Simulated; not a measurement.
**Bands, cutoff and cost in G0W0 for Cs2CoAgF6 (Fm-3m)**

Aim: see how the G0W0 gap of Cs2CoAgF6 (Fm-3m) on PBE moves with empty bands and screening cutoff, and what each rung costs.

Method: G0W0 on PBE, plane waves, PAW; PAW set soft_1.

In doubt: one-shot GW on d or f shells is unsure, so the values of those runs are not to be relied on.

## 1. The starting structure

It takes space group Fm-3m (No. 225, cubic). The conventional cell has a = 8.946 Å, b = 8.946 Å, c = 8.946 Å, α = 90.00°, β = 90.00°, γ = 90.00°. Nearest to Cs lie 12 F at 3.18 Å. Co has 6 F at 1.90 Å nearest. Nearest to Ag lie 6 F at 2.57 Å. Nearest to F lie 1 Co at 1.90 Å and 1 Ag at 2.57 Å and 4 Cs at 3.18 Å. Farther neighbours and most contacts between anions are not listed.

The cell is the Materials Project's (PBE, PBE+U or r2SCAN) relaxed one; the ions were relaxed with PBE or PBE+U in the database cell. Spin-orbit coupling is left out unless a step names it.

## 2. 161 empty bands, screening to 54 eV

G0W0 replaces the xc potential by the self-energy, built once from these orbitals. Only a window of levels is corrected, while the sums run over the empty bands that the input names. This step takes PAW set soft_1 files.

The input, input.yaml:

```yaml
crystal:
  lattice:
    - [0.0, 4.4729692616, 4.4729692616]
    - [4.4729692616, 0.0, 4.4729692616]
    - [4.4729692616, 4.4729692616, 0.0]
  atoms:
    - { symbol: Cs, position: [0.25, 0.25, 0.25] }
    - { symbol: Cs, position: [0.75, 0.75, 0.75] }
    - { symbol: Co, position: [0.0, 0.0, 0.0] }
    - { symbol: Ag, position: [0.5, 0.5, 0.5] }
    - { symbol: F, position: [0.212751416, 0.212751416, 0.787248584] }
    - { symbol: F, position: [0.212751416, 0.787248584, 0.787248584] }
    - { symbol: F, position: [0.787248584, 0.787248584, 0.212751416] }
    - { symbol: F, position: [0.212751416, 0.787248584, 0.212751416] }
    - { symbol: F, position: [0.787248584, 0.212751416, 0.787248584] }
    - { symbol: F, position: [0.787248584, 0.212751416, 0.212751416] }
kpoints:
  mp_grid: { grid: [4, 4, 4] }
hamiltonian:
  xc: pbe
  pseudopotentials: { kind: paw, paw: { folder: soft_1 } }
scf:
  occupations: { method: fixed }
gw:
  n_empty_bands: 161
  ecut_chi: 54
  qp_bands: [v3, c3]
  qp_kpoints: band_edges
  screening: { model: contour_deformation }
```

Run with:

```sh
dft run input.yaml --threads 2 --pin off --max-ram 92160MiB --backend cuda --events-out ev --progress --plain --runs-dir out --devices 1 --max-vram 13GiB
```

Numbers of over 12 decimals in the logs are rounded to 6 here.

What it wrote:

```text
GPUs: using 1 of 1 available (devices: 1).
Engine: dft, x86_64-unknown-linux-gnu
Pseudopotentials: kind: paw
Pseudopotential: Cs, paw, valence charge 9, recommended cutoff 420 eV (normal), soft_1/Cs.paw
Pseudopotential: Co, paw, valence charge 17, recommended cutoff 420 eV (normal), soft_1/Co.paw
Pseudopotential: Ag, paw, valence charge 19, recommended cutoff 420 eV (normal), soft_1/Ag.paw
Pseudopotential: F, paw, valence charge 7, recommended cutoff 420 eV (normal), soft_1/F.paw
Functional definition: PBE
  parameter kappa = 0.804
  parameter beta = 0.066725
  exchange = pbe_x(kappa = kappa, mu = beta*pi^2/3)
  correlation = pbe_c(beta = beta)
device memory: the entry about to start is reckoned to put 2.8 GiB on a device that reports 43.3 GiB free (of which the cap on the GPU budget leaves the run 13.0 GiB)
GPU FFT provider: cuFFT
GPU libraries: cuBLAS 13.8.2, cuFFT 12.4.0, cuSOLVER 12.3.4
Crystal: 10 atoms, lattice volume = 178.985 Å³
Basis set: ecut = 420 eV, 3479 PW (Γ)
Bands: 58, of which v1, the nominal top of the filled ones, is band 48 counted from 1 (47 counted from 0)
Symmetry: 48 space group operations
Space group: Fm-3m (ITA 225), of the structure as read, at distance tolerance 5.6e-5 Å
k-points: 8 of 64
Non-local potential: Cs, projectors of the file, l = 0: 3, l = 1: 2, l = 2: 2, l = 3: 2
Non-local potential: Co, projectors of the file, l = 0: 3, l = 1: 2, l = 2: 3, l = 3: 1
Non-local potential: Ag, projectors of the file, l = 0: 3, l = 1: 2, l = 2: 2, l = 3: 1
Non-local potential: F, projectors of the file, l = 0: 2, l = 1: 2, l = 2: 1
PAW form: soft (Blöchl's): semilocal exchange-correlation on the pseudo side does not see the compensation charge
PAW one-centre angular grid: Cs, 194 points (default); XC on 64 Gauss nodes
PAW one-centre angular grid: Co, 590 points (default); XC on 64 Gauss nodes
PAW one-centre angular grid: Ag, 590 points (default); XC on 64 Gauss nodes
PAW one-centre angular grid: F, 110 points (default); XC on 64 Gauss nodes
Initial density: superposition of atomic densities (chi_scale 0.1, normalization cell, long waves kept (reshape's long-wave potential 0.01 eV rms))
Initial wavefunctions: pseudopotential atomic-orbital guess
GPU buffer pool allocated for 91125 grid points (all kernels)
GPU transforms: local potential and band sums: pruned to the plane-wave sphere, on 45×45×45
Functional: x = pbe(κ = 0.804, μ = 0.219515), c = pbe(β = 0.066725)
SCF iter   1: F=—  HF=-28937.044264 eV  |F-HF|=—  |Δ(HF+E_count)|=         —  Δρ=3.36e-1  dr2=1.65e2  ethr=3.10e-3  ⟨swp⟩=5.0  Hψ=1454  notcnv=0  defer=62
preconditioner: auto → Resta (q_TF=auto, 2.459 Å⁻¹)  ε∞=5.0  [insulator: Δε(μ)=0.088 eV  Ē_g=12.422 eV  n_scr=58 (ndim 8)  ℏωp=24.8 eV  f_vac=0.014  ε∞_Penn≈5.0]
SCF iter   2: F=—  HF=-28964.913366 eV  |F-HF|=—  |Δ(HF+E_count)|=    2.79e1  Δρ=5.79e-1  dr2=5.91e2  ethr=3.10e-3  ⟨swp⟩=4.6  Hψ=1450  notcnv=0  defer=54  recentre
SCF iter   3: F=—  HF=-28914.525078 eV  |F-HF|=—  |Δ(HF+E_count)|=    5.04e1  Δρ=7.65e-2  dr2=8.75e0  ethr=3.10e-3  ⟨swp⟩=3.0  Hψ=1359  notcnv=0  defer=61
SCF iter   4: F=—  HF=-28913.269159 eV  |F-HF|=—  |Δ(HF+E_count)|=    1.26e0  Δρ=3.43e-2  dr2=1.47e0  ethr=3.10e-3  ⟨swp⟩=2.0  Hψ=668  notcnv=0  defer=64
SCF iter   5: F=—  HF=-28913.034973 eV  |F-HF|=—  |Δ(HF+E_count)|=   2.34e-1  Δρ=1.71e-2  dr2=4.05e-1  ethr=1.53e-3  ⟨swp⟩=2.0  Hψ=803  notcnv=0  defer=64
SCF iter   6: F=—  HF=-28913.013171 eV  |F-HF|=—  |Δ(HF+E_count)|=   2.18e-2  Δρ=8.33e-3  dr2=1.20e-1  ethr=4.22e-4  ⟨swp⟩=2.0  Hψ=572  notcnv=0  defer=64
SCF iter   7: F=—  HF=-28913.002581 eV  |F-HF|=—  |Δ(HF+E_count)|=   1.06e-2  Δρ=2.07e-3  dr2=1.23e-2  ethr=1.25e-4  ⟨swp⟩=2.0  Hψ=497  notcnv=0  defer=64
SCF iter   8: F=—  HF=-28913.000608 eV  |F-HF|=—  |Δ(HF+E_count)|=   1.97e-3  Δρ=1.09e-3  dr2=2.40e-3  ethr=1.28e-5  ⟨swp⟩=2.1  Hψ=648  notcnv=0  defer=64
SCF iter   9: F=—  HF=-28912.999888 eV  |F-HF|=—  |Δ(HF+E_count)|=   7.20e-4  Δρ=3.03e-4  dr2=1.28e-4  ethr=2.50e-6  ⟨swp⟩=2.0  Hψ=676  notcnv=0  defer=64
SCF iter  10: F=—  HF=-28912.999888 eV  |F-HF|=—  |Δ(HF+E_count)|=   2.61e-7  Δρ=3.56e-4  dr2=1.83e-4  ethr=1.33e-7  ⟨swp⟩=2.0  Hψ=847  notcnv=0  defer=55
SCF iter  11: F=—  HF=-28912.999867 eV  |F-HF|=—  |Δ(HF+E_count)|=   2.09e-5  Δρ=9.46e-5  dr2=1.18e-5  ethr=1.33e-7  ⟨swp⟩=2.0  Hψ=626  notcnv=0  defer=23
SCF iter  12: F=—  HF=-28912.999869 eV  |F-HF|=—  |Δ(HF+E_count)|=   1.60e-6  Δρ=7.82e-5  dr2=7.88e-6  ethr=1.23e-8  ⟨swp⟩=2.1  Hψ=766  notcnv=0  defer=17
SCF iter  13: F=—  HF=-28912.999868 eV  |F-HF|=—  |Δ(HF+E_count)|=   8.61e-7  Δρ=3.01e-5  dr2=1.27e-6  ethr=8.21e-9  ⟨swp⟩=1.1  Hψ=450  notcnv=0  defer=17
SCF iter  14: F=-28912.999868 eV  HF=-28912.999868 eV  |F-HF|=5.75e-8  |Δ(HF+E_count)|=   8.72e-8  Δρ=7.31e-6  dr2=7.14e-8  ethr=1.04e-10  ⟨swp⟩=9.0  Hψ=1951  notcnv=0
SCF 1 converged in 14 iterations: F = -28912.999868 eV  dr2 = 7.14e-8
  greatest PAW one-centre occupation: 1.001 electrons in one spin orbital (limit 2), on the Ag atom at site 3 (counted from 0), in its partial waves of l = 0
device memory: the entry about to start is reckoned to put 3.5 GiB on a device that reports 40.8 GiB free (of which the cap on the GPU budget leaves the run 13.0 GiB)
NSCF: frozen V_eff on 8 k-points
[...]
E_kinetic    = 2227.071701
  E_local      = -12633.497273  (includes V_loc(G=0)·N_el)
  E_nonlocal   = 1035.792061
  E_hartree    = 5488.149625
  E_xc         = -1069.384160
  E_vxc        = -1183.325764  (∫ρ·V_xc dr)
  E_paw        = -16875.852811  (= ΣΔE_a)
  E_vpaw       = -1501.557210  (= ΣTr[D̂ρ^β])
  E_aug_tail   = 0.004478  (compensation charges beyond the density's cutoff)
  E_ewald      = -7085.283487
  E_smearing   = -0.000000  (= −TS)
  E_closure    = -0.000000  (closes the sum)
  Σ components = -28912.999868   (vs F -28912.999868, Δ=0.00e0)
--- Band table (eV; the first three rows and the last of 8) ---
  k-point 0: bands = [... 44 lower, 3.5852, 5.5232, 5.5232, 5.5232, 7.2227, 7.2227, 7.8756, 11.5538, ... 6 higher]
  k-point 1: bands = [... 44 lower, 3.8185, 5.4871, 5.5056, 5.5056, 7.0806, 7.0806, 8.3044, 11.5415, ... 6 higher]
  k-point 2: bands = [... 44 lower, 4.0160, 5.4450, 5.4870, 5.4870, 6.9385, 6.9385, 8.6874, 11.8176, ... 6 higher]
  k-point 7: bands = [... 44 lower, 3.8598, 5.4607, 5.4607, 5.5000, 6.5716, 7.0378, 9.2701, 12.1279, ... 6 higher]
--- G₀W₀: contour deformation, 7 samples at zero and on the imaginary axis and 3 off it, 64 q-points, 161 empty bands' worth ---
  eigenvalues of the whole cell's RPA ε∞ on this k-mesh (on a slab, of 1 + 4πα/V) = 3.0632, 3.0632, 3.0632; static W/v taken at q = 0 is 0.326458
  bands read: the sum over 209 bands ends inside a degenerate multiplet in 3 slots, whose members it reads at an even weight; the widest, k=1: bands 209 to 210 (counted from 1) at 1/2 each
  gw.qp_kpoints: band_edges: 8 of 8 stored k-points solved, in 1 pass; an edge of the gap read off the rows below is read off those points alone
  `?` marks the rows in doubt; gw_qp.tsv's column doubts and the gw_qp event give each row's grounds
    ik  band        ε_KS         Σx   Σc(E_QP)       V_xc       Z   E_QP_lin       E_QP  E_QP is
     0    46      5.5232   -41.8485     8.2008   -32.7524  0.6562     4.5818     4.6279  root
     0    47      5.5232   -41.8485     8.2008   -32.7524  0.6562     4.5818     4.6279  root
     0    48      5.5232   -41.8485     8.2008   -32.7524  0.6562     4.5818     4.6279  root
     0    49      7.2227   -24.7785    -6.0030   -32.7427  0.6619     9.5460     9.1839  root ?
     0    50      7.2227   -24.7785    -6.0030   -32.7427  0.6619     9.5460     9.1839  root ?
     0    51      7.8756    -7.7091    -3.9504   -12.6469  0.8004     8.8921     8.8630  root
     1    46      5.4871   -41.9201     8.2573   -32.7758  0.6531     4.5562     4.6002  root
     1    47      5.5056   -41.9031     8.2413   -32.7706  0.6544     4.5693     4.6143  root
     1    48      5.5056   -41.9031     8.2413   -32.7706  0.6544     4.5693     4.6143  root
     1    49      7.0806   -24.1945    -6.1094   -32.3203  0.6672     9.4457     9.0970  root ?
     1    50      7.0806   -24.1945    -6.1094   -32.3203  0.6672     9.4457     9.0970  root ?
     1    51      8.3044    -8.6462    -3.9497   -13.6211  0.7841     9.3785     9.3297  root
     2    46      5.4450   -41.9810     8.3244   -32.7815  0.6493     4.5267     4.5698  root
     2    47      5.4870   -41.9466     8.2800   -32.7802  0.6525     4.5564     4.6005  root
     2    48      5.4870   -41.9466     8.2800   -32.7802  0.6525     4.5564     4.6005  root
     2    49      6.9385   -23.6326    -6.2890   -32.0015  0.6712     9.3629     9.0185  root ?
     2    50      6.9385   -23.6326    -6.2890   -32.0015  0.6712     9.3629     9.0185  root ?
     2    51      8.6874    -9.1869    -4.0704   -14.2923  0.7629     9.8107     9.7223  root ?
     3    46      5.4856   -41.8973     8.2442   -32.7649  0.6534     4.5534     4.5974  root
     3    47      5.5042   -41.9801     8.2676   -32.8228  0.6537     4.5694     4.6146  root
     3    48      5.5042   -41.9801     8.2676   -32.8228  0.6537     4.5694     4.6146  root
     3    49      6.7715   -21.9030    -5.9213   -29.8673  0.6885     9.0849     8.8145  root ?
     3    50      7.2249   -24.7936    -6.0110   -32.7663  0.6617     9.5502     9.1866  root ?
     3    51      8.5756   -10.4794    -4.2858   -15.8747  0.7508     9.7920     9.6849  root ?
     4    46      5.4555   -41.9588     8.2997   -32.7796  0.6505     4.5327     4.5760  root
     4    47      5.4823   -42.0357     8.3077   -32.8436  0.6516     4.5541     4.5979  root
     4    48      5.4936   -42.0474     8.3028   -32.8579  0.6523     4.5624     4.6069  root
     4    49      6.6207   -21.1589    -5.8702   -29.0859  0.6961     8.9232     8.6775  root ?
     4    50      7.0877   -24.2605    -6.1185   -32.3950  0.6665     9.4555     9.1038  root ?
     4    51      9.0512   -11.6773    -4.3016   -17.4478  0.6983    10.3129    10.5201  root ?
     5    46      5.4708   -41.9483     8.2946   -32.7713  0.6513     4.5449     4.5883  root
     5    47      5.4719   -42.0070     8.3008   -32.8237  0.6513     4.5458     4.5893  root
     5    48      5.4951   -41.9796     8.2794   -32.8118  0.6530     4.5621     4.6067  root
     5    49      6.8863   -22.5259    -5.8091   -30.3407  0.6844     9.1703     8.8919  root ?
     5    50      6.9379   -23.6200    -6.2936   -31.9940  0.6712     9.3630     9.0182  root ?
     5    51      8.8267   -10.7818    -4.3788   -16.2797  0.7310    10.0547     9.9458  root ?
     6    46      5.4480   -41.9308     8.2846   -32.7670  0.6507     4.5255     4.5687  root
     6    47      5.5004   -42.1385     8.3215   -32.9303  0.6521     4.5687     4.6137  root
     6    48      5.5004   -42.1385     8.3215   -32.9303  0.6521     4.5687     4.6137  root
     6    49      6.3608   -19.7859    -5.7191   -27.5553  0.7099     8.6109     8.4111  root ?
     6    50      7.2269   -24.8044    -6.0189   -32.7856  0.6614     9.5539     9.1892  root ?
     6    51      9.3612   -13.0893    -4.5864   -19.3060  0.6347    10.6178    10.9914  root ?
     7    46      5.4607   -41.9958     8.3123   -32.8035  0.6505     4.5372     4.5806  root
     7    47      5.4607   -41.9958     8.3123   -32.8035  0.6505     4.5372     4.5806  root
     7    48      5.5000   -42.1402     8.3226   -32.9311  0.6521     4.5684     4.6135  root
     7    49      6.5716   -20.8143    -5.5941   -28.4162  0.7025     8.7945     8.5793  root ?
     7    50      7.0378   -24.0426    -6.1884   -32.2696  0.6679     9.4268     9.0765  root ?
     7    51      9.2701   -12.5867    -4.4603   -18.6522  0.6566    10.5337    10.8753  root ?
[key lines of the parts left out:]
SCF converged after 14 iterations
Free energy (F): -28912.999868 eV
Fermi energy:    5.523165 eV
```

It took 20 s on 1 × NVIDIA H100 80GB HBM3 (shared by 6 runs) with 2 threads of AMD EPYC 7R13 (Zen 3), shared host; peak memory 1.3 GiB.

Reading the cycles: dr2 is the Hartree energy of the density residual (eV), the measure of convergence; HF is the Harris–Foulkes estimate of the energy, which meets the free energy F at convergence.

Numbers from this step:

```
bands summed                                 : 209
RPA ε∞ on this mesh (eigenvalues)            : 3.063, 3.063, 3.063
plane waves in the screening matrix          : 169
q-points in the mesh                         : 64
G0W0 gap on the mesh                         : 3.783 eV
k of the valence top                         : 0, 0, 0
k of the conduction bottom                   : 0, -0.5, -0.5
starting gap on the mesh                     : 0.8376 eV
Z at the valence top                         : 0.6562
Z at the conduction bottom                   : 0.7099
least direct G0W0 gap on the computed points : 3.797 eV
```

The gap on the mesh goes from 0.84 eV to 3.78 eV, a correction of +2.95 eV. The program marks an edge row as in doubt. Between the two edge states, bare exchange in place of the xc potential would open the gap by 16.87 eV, and correlation takes back 13.92 eV.

## 3. 456 empty bands, screening to 108 eV

Bands and screening cutoff are moved together, since each hides the error of the other.

Changes to input.yaml since step 2:

```diff
@@ -24,4 +24,4 @@
 gw:
-  n_empty_bands: 161
-  ecut_chi: 54
+  n_empty_bands: 456
+  ecut_chi: 108
   qp_bands: [v3, c3]
```

What it wrote:

```text
GPUs: using 1 of 1 available (devices: 1).
[...]
GPU FFT provider: cuFFT
GPU libraries: cuBLAS 13.8.2, cuFFT 12.4.0, cuSOLVER 12.3.4
Crystal: 10 atoms, lattice volume = 178.985 Å³
Basis set: ecut = 420 eV, 3479 PW (Γ)
Bands: 58, of which v1, the nominal top of the filled ones, is band 48 counted from 1 (47 counted from 0)
Symmetry: 48 space group operations
[...]
k-points: 8 of 64
[...]
GPU buffer pool allocated for 91125 grid points (all kernels)
[...]
SCF iter   1: F=—  HF=-28937.044264 eV  |F-HF|=—  |Δ(HF+E_count)|=         —  Δρ=3.36e-1  dr2=1.65e2  ethr=3.10e-3  ⟨swp⟩=5.0  Hψ=1454  notcnv=0  defer=62
[...]
SCF iter  14: F=-28912.999868 eV  HF=-28912.999868 eV  |F-HF|=5.75e-8  |Δ(HF+E_count)|=   8.72e-8  Δρ=7.31e-6  dr2=7.14e-8  ethr=1.04e-10  ⟨swp⟩=9.0  Hψ=1951  notcnv=0
SCF 1 converged in 14 iterations: F = -28912.999868 eV  dr2 = 7.14e-8
[...]
NSCF: frozen V_eff on 8 k-points
[...]
G₀W₀ screening: q 1/8
[... further progress lines ...]
[...]
SCF converged after 14 iterations
Free energy (F): -28912.999868 eV
[...]
Internal energy: -28912.999868 eV  (E = F + TS)
E sigma→0 (E₀):  -28912.999868 eV
Fermi energy:    5.523165 eV
[...]
--- Band table (eV; the first three rows and the last of 8) ---
  k-point 0: bands = [... 44 lower, 3.5852, 5.5232, 5.5232, 5.5232, 7.2227, 7.2227, 7.8756, 11.5538, ... 6 higher]
  k-point 1: bands = [... 44 lower, 3.8185, 5.4871, 5.5056, 5.5056, 7.0806, 7.0806, 8.3044, 11.5415, ... 6 higher]
[...]
0    50      7.2227   -24.7785    -6.3057   -32.7427  0.6539     9.0872     8.8812  root ?
     0    51      7.8756    -7.7091    -4.1348   -12.6469  0.7986     8.6965     8.6785  root
     1    46      5.4871   -41.9201     8.5892   -32.7758  0.6394     4.9131     4.9321  root
     1    47      5.5056   -41.9031     8.5719   -32.7706  0.6409     4.9260     4.9449  root
     1    48      5.5056   -41.9031     8.5719   -32.7706  0.6409     4.9260     4.9449  root
     1    49      7.0806   -24.1945    -6.4289   -32.3203  0.6591     8.9726     8.7775  root ?
     1    50      7.0806   -24.1945    -6.4289   -32.3203  0.6591     8.9726     8.7775  root ?
     1    51      8.3044    -8.6462    -4.1340   -13.6211  0.7818     9.1750     9.1453  root
[...]
2    49      6.9385   -23.6326    -6.6254   -32.0015  0.6629     8.8724     8.6821  root ?
     2    50      6.9385   -23.6326    -6.6254   -32.0015  0.6629     8.8724     8.6821  root ?
[...]
3    49      6.7715   -21.9030    -6.2767   -29.8673  0.6805     8.6058     8.4592  root ?
     3    50      7.2249   -24.7936    -6.3132   -32.7663  0.6537     9.0913     8.8845  root ?
[...]
6    48      5.5004   -42.1385     8.6602   -32.9303  0.6385     4.9342     4.9524  root
[...]
6    51      9.3612   -13.0893    -4.7633   -19.3060  0.6303    10.3829    10.8146  root ?
     7    46      5.4607   -41.9958     8.6492   -32.8035  0.6366     4.8988     4.9176  root
     7    47      5.4607   -41.9958     8.6492   -32.8035  0.6366     4.8988     4.9176  root
     7    48      5.5000   -42.1402     8.6613   -32.9311  0.6384     4.9340     4.9522  root
     7    49      6.5716   -20.8143    -5.9671   -28.4162  0.6946     8.3207     8.2062  root ?
     7    50      7.0378   -24.0426    -6.5129   -32.2696  0.6597     8.9472     8.7519  root ?
     7    51      9.2701   -12.5867    -4.6894   -18.6522  0.6516    10.2964    10.6462  root ?
```

The job ended after 36 s (1 × NVIDIA H100 80GB HBM3 (shared by 6 runs) with 2 threads; peak memory 1.9 GiB; 52 s of CPU time).

Numbers from this step:

| Item | Value |
| --- | --- |
| bands summed | 504 |
| RPA ε∞ on this mesh (eigenvalues) | 3.060, 3.060, 3.060 |
| plane waves in the screening matrix | 459 |
| q-points in the mesh | 64 |
| G0W0 gap on the mesh | 3.061 eV |
| k of the valence top | 0, 0, 0 |
| k of the conduction bottom | 0, -0.5, -0.5 |
| starting gap on the mesh | 0.8376 eV |
| Z at the valence top | 0.6429 |
| Z at the conduction bottom | 0.7017 |
| least direct G0W0 gap on the computed points | 3.062 eV |

Against the run with 4×4×4 mesh, 161 empty bands, screening to 54 eV, PAW set soft_1 files, the gap moves by −0.72 eV.

(Part 1 of 2 ends here.)

[Paths, hosts, dates, memory and timing lines, banners, echoed tables and standing remarks are left out of the program output.]

[Logs are printed without paths, hosts, clocks, repeated set-up lines and the standing remarks that a program may print on its own settings, such as how far it seeks lower states.]

[Runs of the session that timed out or met a known fault of the program may be left out.]

[Cells called generated may have been cut or substituted from an entry of the Crystallography Open Database or the Materials Project.]

[Hosts, paths, dates, database ids (printed as entryN), source tags and the programs' standing remarks are cut or masked in the printed files.]
